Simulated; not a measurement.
**Resistivity from frozen vibrations: Ru(0001) with 2 thermally displaced layers, 2x2**

Wanted: the phonon-limited resistivity of Ru at 80 K by the Landauer route.

Calculated with an electronic-structure code; plane-wave DFT, PBE, PAW files; ballistic transport by layer matching (Landauer), zero bias; PAW set soft_1.

## Step 1: The starting structure

The cell holds 48 atoms: 48 Ru. Cell: a = 5.412 Å, b = 5.412 Å, c = 25.691 Å, α = 90.0°, β = 90.0°, γ = 120.0°. It derives from Ru. Regions: lead, 40 atoms (40 Ru); scattering region, 8 atoms (8 Ru). The structure is stacked along c, and the current runs across the ab planes.

## Step 2: With 2 displaced layers

Each atom of 2 layers is moved at random, by amounts drawn from a normal law 0.0259 Å wide in each direction from the Debye model (600 K) at 80 K. The layers about the cell's end stay perfect and serve as the lead. Disorder leaves little or no symmetry, which makes such runs dear. Energies from -0.05 to 0.05 eV in steps of 0.05 eV are too few for the program's thermal sum, so it prints no conductance; for a metal the transmission near the Fermi level serves, at a fraction of the cost.

Input file input.yaml:

```yaml
crystal:
  lattice:
    - [5.4116, 0.0, 0.0]
    - [-2.7058, 4.6865830751, 0.0]
    - [0.0, 0.0, 25.6914]
  atoms:
    - { symbol: Ru, position: [0.1666666667, 0.3333333333, 0.0416666667] }
    - { symbol: Ru, position: [0.1666666667, 0.8333333333, 0.0416666667] }
    - { symbol: Ru, position: [0.6666666667, 0.3333333333, 0.0416666667] }
    - { symbol: Ru, position: [0.6666666667, 0.8333333333, 0.0416666667] }
    - { symbol: Ru, position: [0.3333333333, 0.1666666667, 0.125] }
    - { symbol: Ru, position: [0.3333333333, 0.6666666667, 0.125] }
    - { symbol: Ru, position: [0.8333333333, 0.1666666667, 0.125] }
    - { symbol: Ru, position: [0.8333333333, 0.6666666667, 0.125] }
    - { symbol: Ru, position: [0.1666666667, 0.3333333333, 0.2083333333] }
    - { symbol: Ru, position: [0.1666666667, 0.8333333333, 0.2083333333] }
    - { symbol: Ru, position: [0.6666666667, 0.3333333333, 0.2083333333] }
    - { symbol: Ru, position: [0.6666666667, 0.8333333333, 0.2083333333] }
    - { symbol: Ru, position: [0.3333333333, 0.1666666667, 0.2916666667] }
    - { symbol: Ru, position: [0.3333333333, 0.6666666667, 0.2916666667] }
    - { symbol: Ru, position: [0.8333333333, 0.1666666667, 0.2916666667] }
    - { symbol: Ru, position: [0.8333333333, 0.6666666667, 0.2916666667] }
    - { symbol: Ru, position: [0.1666666667, 0.3333333333, 0.375] }
    - { symbol: Ru, position: [0.1666666667, 0.8333333333, 0.375] }
    - { symbol: Ru, position: [0.6666666667, 0.3333333333, 0.375] }
    - { symbol: Ru, position: [0.6666666667, 0.8333333333, 0.375] }
    - { symbol: Ru, position: [0.3361894661, 0.1724442347, 0.4590804448] }
    - { symbol: Ru, position: [0.341265924, 0.6756067324, 0.4571187967] }
    - { symbol: Ru, position: [0.8266878809, 0.1593729989, 0.4582247783] }
    - { symbol: Ru, position: [0.8380496394, 0.6665454544, 0.4588329065] }
    - { symbol: Ru, position: [0.1579338917, 0.3341455292, 0.5407529689] }
    - { symbol: Ru, position: [0.1776069586, 0.8382311623, 0.5426230865] }
    - { symbol: Ru, position: [0.6680822932, 0.3367180069, 0.5423294565] }
    - { symbol: Ru, position: [0.6636460228, 0.8305864813, 0.5415510391] }
    - { symbol: Ru, position: [0.3333333333, 0.1666666667, 0.625] }
    - { symbol: Ru, position: [0.3333333333, 0.6666666667, 0.625] }
    - { symbol: Ru, position: [0.8333333333, 0.1666666667, 0.625] }
    - { symbol: Ru, position: [0.8333333333, 0.6666666667, 0.625] }
    - { symbol: Ru, position: [0.1666666667, 0.3333333333, 0.7083333333] }
    - { symbol: Ru, position: [0.1666666667, 0.8333333333, 0.7083333333] }
    - { symbol: Ru, position: [0.6666666667, 0.3333333333, 0.7083333333] }
    - { symbol: Ru, position: [0.6666666667, 0.8333333333, 0.7083333333] }
    - { symbol: Ru, position: [0.3333333333, 0.1666666667, 0.7916666667] }
    - { symbol: Ru, position: [0.3333333333, 0.6666666667, 0.7916666667] }
    - { symbol: Ru, position: [0.8333333333, 0.1666666667, 0.7916666667] }
    - { symbol: Ru, position: [0.8333333333, 0.6666666667, 0.7916666667] }
    - { symbol: Ru, position: [0.1666666667, 0.3333333333, 0.875] }
    - { symbol: Ru, position: [0.1666666667, 0.8333333333, 0.875] }
    - { symbol: Ru, position: [0.6666666667, 0.3333333333, 0.875] }
    - { symbol: Ru, position: [0.6666666667, 0.8333333333, 0.875] }
    - { symbol: Ru, position: [0.3333333333, 0.1666666667, 0.9583333333] }
    - { symbol: Ru, position: [0.3333333333, 0.6666666667, 0.9583333333] }
    - { symbol: Ru, position: [0.8333333333, 0.1666666667, 0.9583333333] }
    - { symbol: Ru, position: [0.8333333333, 0.6666666667, 0.9583333333] }
kpoints:
  mp_grid: { grid: [5, 5, 1] }
hamiltonian:
  xc: pbe
  pseudopotentials: { kind: paw, paw: { folder: soft_1 } }
scf:
  occupations: { method: fermi_dirac, width: 0.1 }
output:
  transmission:
    leads: [[0, 8]]
    kmesh: [10, 10]
    e_range: [-0.05, 0.05]
    de: 0.05
  write_potential: true
  write_density: true
  volumetric_format: npy
  elf: true
```

The run is started by

```
$ dft run input.yaml --threads 4 --pin off --max-ram 15360MiB --backend cpu --events-out ev --progress --plain --runs-dir out
```

Numbers of over 12 decimals in the logs are rounded to 6 here.

The program printed:

```text
Engine: dft, x86_64-unknown-linux-gnu
Pseudopotentials: kind: paw
Pseudopotential: Ru, paw, valence charge 16, recommended cutoff 420 eV (normal), soft_1/Ru.paw
Functional definition: PBE
  parameter kappa = 0.804
  parameter beta = 0.066725
  exchange = pbe_x(kappa = kappa, mu = beta*pi^2/3)
  correlation = pbe_c(beta = beta)
Crystal: 48 atoms, lattice volume = 651.583 Å³
Basis set: ecut = 420 eV, 12691 PW (Γ)
Bands: 461, of which v1, the nominal top of the filled ones, is band 384 counted from 1 (383 counted from 0)
Symmetry: 1 space group operations
Space group: P1 (ITA 1), of the structure as read, at distance tolerance 8.7e-5 Å
k-points: 13 of 25 (time reversal used)
Non-local potential: Ru, projectors of the file, l = 0: 3, l = 1: 2, l = 2: 2, l = 3: 1
PAW form: soft (Blöchl's): semilocal exchange-correlation on the pseudo side does not see the compensation charge
PAW one-centre angular grid: Ru, 590 points (default); XC on 64 Gauss nodes
Initial density: superposition of atomic densities (chi_scale 0.1, normalization cell)
Initial wavefunctions: pseudopotential atomic-orbital guess
Functional: x = pbe(κ = 0.804, μ = 0.219515), c = pbe(β = 0.066725)
SCF iter   1: F=—  HF=-282209.012567 eV  |F-HF|=—  |Δ(HF+E_count)|=         —  Δρ=1.22e-1  dr2=9.33e1  ethr=3.10e-3  ⟨swp⟩=5.0  Hψ=19176  notcnv=0  defer=3
preconditioner: auto → Kerker (q_TF=auto, 2.804 Å⁻¹)  [metal: Δε(μ)=0.080 eV  Ē_g=5.262 eV  σ=0.100 eV  W_gap=0.19  n_scr=268 (ndim 8)  ℏωp=28.5 eV  f_vac=0.000  D(μ)=40.28/eV (n_scr^D=392)]
SCF iter   2: F=—  HF=-282185.552174 eV  |F-HF|=—  |Δ(HF+E_count)|=    2.35e1  Δρ=5.91e-2  dr2=2.12e1  ethr=3.10e-3  ⟨swp⟩=2.8  Hψ=12105  notcnv=0  defer=55
SCF iter   3: F=—  HF=-282179.218002 eV  |F-HF|=—  |Δ(HF+E_count)|=    6.33e0  Δρ=9.53e-3  dr2=2.65e-1  ethr=2.76e-3  ⟨swp⟩=2.0  Hψ=9312  notcnv=0  defer=55
SCF iter   4: F=—  HF=-282179.269421 eV  |F-HF|=—  |Δ(HF+E_count)|=   5.14e-2  Δρ=1.07e-3  dr2=4.46e-3  ethr=3.45e-5  ⟨swp⟩=2.1  Hψ=11249  notcnv=0  defer=55
SCF iter   5: F=—  HF=-282179.270239 eV  |F-HF|=—  |Δ(HF+E_count)|=   8.18e-4  Δρ=2.19e-4  dr2=1.78e-4  ethr=5.81e-7  ⟨swp⟩=3.0  Hψ=13327  notcnv=0  defer=55
SCF iter   6: F=—  HF=-282179.270239 eV  |F-HF|=—  |Δ(HF+E_count)|=   1.44e-7  Δρ=4.82e-5  dr2=1.10e-5  ethr=2.32e-8  ⟨swp⟩=2.5  Hψ=10090  notcnv=0  defer=55
SCF iter   7: F=—  HF=-282179.271575 eV  |F-HF|=—  |Δ(HF+E_count)|=   1.34e-3  Δρ=1.09e-5  dr2=6.72e-7  ethr=1.43e-9  ⟨swp⟩=2.0  Hψ=8432  notcnv=0  defer=55
SCF iter   8: F=-282179.271575 eV  HF=-282179.271575 eV  |F-HF|=9.08e-9  |Δ(HF+E_count)|=   1.15e-7  Δρ=1.58e-6  dr2=1.66e-8  ethr=1.30e-11  ⟨swp⟩=8.2  Hψ=13931  notcnv=0
SCF 1 converged in 8 iterations: F = -282179.271575 eV  dr2 = 1.66e-8
  greatest PAW one-centre occupation: 1.000 electrons in one spin orbital (limit 2), on the Ru atom at site 21 (counted from 0), in its partial waves of l = 0
transmission: 251 of 2496 steps passed
transmission: 500 of 2496 steps passed
[...]
transmission: 2496 of 2496 steps passed
SCF converged after 8 iterations
Free energy (F): -282179.271575 eV
Harris-Foulkes:  -282179.271575 eV  (|F-HF|=9.08e-9)
Internal energy: -282177.745415 eV  (E = F + TS)
E sigma→0 (E₀):  -282178.508495 eV
Entropy (-TS):   -1.526160 eV (-31.795 meV/atom)
Fermi energy:    23.336468 eV
--- Per-component energies (eV) ---
  E_band       = -2694.516381
  E_kinetic    = 22101.081948
  E_local      = -60950.514887  (includes V_loc(G=0)·N_el)
  E_nonlocal   = 19798.287009
  E_hartree    = 20207.352834
  E_xc         = -8167.815070
  E_vxc        = -10329.823631  (∫ρ·V_xc dr)
  E_paw        = -168071.573666  (= ΣΔE_a)
  E_vpaw       = -13728.292759  (= ΣTr[D̂ρ^β])
  E_aug_tail   = 0.030012  (compensation charges beyond the density's cutoff)
  E_ewald      = -107094.593594
  E_smearing   = -1.526160  (= −TS)
  E_closure    = -0.000000  (closes the sum)
  Σ components = -282179.271575   (vs F -282179.271575, Δ=0.00e0)
--- Band table (eV; the first three rows and the last of 13) ---
  k-point 0: bands = [... 380 lower, 23.8743, 23.8783, 24.3610, 24.3663, 24.3714, 24.3740, 24.4979, 24.5147, ... 73 higher]
  k-point 1: bands = [... 380 lower, 23.4805, 23.4889, 23.4948, 23.8299, 23.8329, 24.0200, 24.0259, 24.1164, ... 73 higher]
  k-point 2: bands = [... 380 lower, 22.9571, 23.0095, 23.0154, 23.0973, 23.1755, 23.1787, 23.3654, 23.3685, ... 73 higher]
  k-point 12: bands = [... 380 lower, 23.0902, 23.1210, 23.1285, 23.3235, 23.3325, 23.3699, 23.3712, 23.3750, ... 73 higher]
--- Transmission ---
  basis      : 223 plane waves across, 48 finite elements along
  points     : 52, standing for a mesh of 10 x 10
  energies   : 3 from -0.050000 to 0.050000 eV about the Fermi level, 0.050000 eV apart; the leads are filled to 0.000000 eV, and channels, transmission and decay are at 0.000000 eV
  crystal 0  : Ru8, at the sites [0, 8], period 4.2819 Å, over 21.41 Å; its Hamiltonian steps by up to 1.7 meV
    offset         : up to 0.0000 Å between an atom of the period and one for which it stands
    channels       : 5.160000e0 a spin
    conductance    : none, the energies end too early or step too widely for 300 K: set another output.transmission.e_range or a lower de, or, where they end at an eighth of basis.ecutwfc, a higher one
  junction   : crystal 0 to crystal 0, 0.70 to 22.11 Å
    transmission   : 5.088425e0 a spin
    conductance    : none, the energies end too early or step too widely for 300 K: set another output.transmission.e_range or a lower de, or, where they end at an eighth of basis.ecutwfc, a higher one
```

It took 8.7 min on 4 threads of Intel Xeon Platinum 8259CL at 2.50GHz (Skylake/Cascade Lake), shared host; peak memory 6.5 GiB.

This step gave:

```
free energy                                    : -282179.2716 eV
energy at zero smearing                        : -282178.5085 eV
Fermi energy                                   : 23.34 eV
cell area                                      : 25.36 Å²
transmission per spin nearest the Fermi level  : 5.088
open channels per spin nearest the Fermi level : 5.16
step of the lead's potential                   : 1.7 meV
```

Per spin. Transmission, zone mean against energy, zero at the Fermi level:

```
energy (eV)  transmission, zone mean
    -0.0500                     5.10
     0.0000                     5.09
     0.0500                     5.48
```

Per spin. The open channels, zone mean, lead by energy, zero at the Fermi level:

```
energy (eV)  open channels, zone mean, lead
    -0.0500                            5.16
     0.0000                            5.16
     0.0500                            5.64
```

Transmission over k1 and k2. At 0.0000 eV from the Fermi level.

Ten even steps from '0' (2.0) to '9' (11.9):
```
1122211000
1222222100
1224642210
1226996221
3124999421
1122699622
1012246422
1001222222
1000112221
3111131111
```
Columns: k1 (b1) from -0.5 to 0.4; rows upwards: k2 (b2) from -0.5 to 0.4.

Open channels over k1 and k2. At 0.0000 eV from the Fermi level.

Values, 10 rows by 10 columns:
```
 4.0  4.0  5.0  5.0  5.0  4.0  4.0  3.0  2.0  3.0
 3.0  5.0  5.0  5.0  5.0  5.0  5.0  3.0  2.0  2.0
 3.0  5.0  5.0  7.0  9.0  7.0  5.0  5.0  3.0  3.0
 4.0  5.0  5.0  9.0 12.0 12.0  9.0  5.0  5.0  4.0
 6.0  4.0  5.0  7.0 12.0 12.0 12.0  7.0  5.0  4.0
 4.0  4.0  5.0  5.0  9.0 12.0 12.0  9.0  5.0  5.0
 3.0  3.0  3.0  5.0  5.0  7.0  9.0  7.0  5.0  5.0
 3.0  2.0  2.0  3.0  5.0  5.0  5.0  5.0  5.0  5.0
 4.0  3.0  2.0  3.0  4.0  4.0  5.0  5.0  5.0  4.0
 6.0  4.0  3.0  3.0  4.0  6.0  4.0  3.0  3.0  4.0
```
Columns: k1 (b1) from -0.5 to 0.4; rows upwards: k2 (b2) from -0.5 to 0.4.

ELF in the ca plane at fractional y = 0.159, with atoms of Ru within 0.2 Å of it. It is the smooth field of the valence electrons, not physical close to the nuclei.

Ten even steps from '0' (0.22) to '9' (0.60), each cell a mean:
```
10011168731200011268621100011278621100011378
21121399971221120599960211221699951221221799
21121498981221220598970221221698950221211798
10111279951210111389841210121489831110121599
12211013211013201023201012101023201023111123
24410111111025300111111024301111110035201111
13201111101013201112101013201011111023101011
10011168731100011168731111111278621100011378
21121399971221120499970221221699951221221799
21121498981221220598970221221698950221211798
10111279951210111289841210121489831110121599
12211013211013201013201112101023201023111123
24410111111025300111111034201111110035201111
13201111101013201111111023201011111023101011
```
Columns run along c (16.0 Å, from fractional 0.19 to 0.81 of the cell), rows up along a (5.4 Å). Atoms in or near the plane, at fractional coordinates: Ru at (0.29, 0.33), Ru at (0.29, 0.83), Ru at (0.46, 0.34), Ru at (0.46, 0.83), Ru at (0.62, 0.33), Ru at (0.62, 0.83), Ru at (0.79, 0.33), Ru at (0.79, 0.83).

Electrostatic potential energy in the ca plane at fractional y = 0.159, with atoms of Ru within 0.2 Å of it. With pseudopotentials it is smooth inside the atoms' cores, unlike the true potential.

Values in eV, 8 rows by 16 columns, each cell a mean:
```
 20  20 -32  -9  21  21 -11 -27  20  20   7 -41  14  20  18 -37
 23  19 -51 -23  23  23 -28 -48  21  23  -1 -62   9  23  16 -57
 10  19   3  13  14  15  10   3  19  11  18  -1  20   9  20   1
  3  18  18  21  10  11  21  18  18   5  22  17  21   2  20  18
 20  20 -32  -9  21  21 -11 -30  21  20   7 -41  14  20  18 -37
 23  19 -51 -23  23  23 -25 -49  20  23  -1 -62   9  23  16 -57
 10  19   3  13  14  15  12   4  19  12  18  -1  20   9  20   1
  3  18  18  21  10  11  21  19  16   4  22  17  21   2  20  18
```
Columns run along c (16.0 Å, from fractional 0.19 to 0.81 of the cell; values clipped at the 3rd and 97th percentile), rows up along a (5.4 Å). Atoms in or near the plane, at fractional coordinates: Ru at (0.29, 0.33), Ru at (0.29, 0.83), Ru at (0.46, 0.34), Ru at (0.46, 0.83), Ru at (0.62, 0.33), Ru at (0.62, 0.83), Ru at (0.79, 0.33), Ru at (0.79, 0.83).

Valence density in the ca plane at fractional y = 0.159, with atoms of Ru within 0.2 Å of it. It is the smooth field of the valence electrons, not physical close to the nuclei.

Ten even steps from '0' (0 e/Å³) to '9' (11 e/Å³), each cell a mean:
```
00000013200000000013200000000023200000000023
00000158730000000158620000000268610000000278
00000159830000000169720000000279610000000389
00000024410000000035310000000134300000000134
00000000000000000000000000000000000000000000
01100000000001000000000001000000000001000000
00000000000000000000000000000000000000000000
00000013200000000013200000000023200000000023
00000158730000000158720000000268610000000278
00000159830000000169720000000279610000000389
00000024410000000024310000000134300000000134
00000000000000000000000000000000000000000000
01100000000001000000000001000000000001000000
00000000000000000000000000000000000000000000
```
Columns run along c (16.0 Å, from fractional 0.19 to 0.81 of the cell), rows up along a (5.4 Å). Atoms in or near the plane, at fractional coordinates: Ru at (0.29, 0.33), Ru at (0.29, 0.83), Ru at (0.46, 0.34), Ru at (0.46, 0.83), Ru at (0.62, 0.33), Ru at (0.62, 0.83), Ru at (0.79, 0.33), Ru at (0.79, 0.83).

Over the solved energies the transmission per spin lies between 5.09 and 5.48, out of 5.32 channels of the lead on average (up to 5.64).

(Continued in part 2 of 2.)

[Logs are printed without paths, hosts, clocks, repeated set-up lines and the standing remarks that a program may print on its own settings, such as how far it seeks lower states.]

[Hosts, paths, dates, database ids (printed as entryN), source tags and the programs' standing remarks are cut or masked in the printed files.]
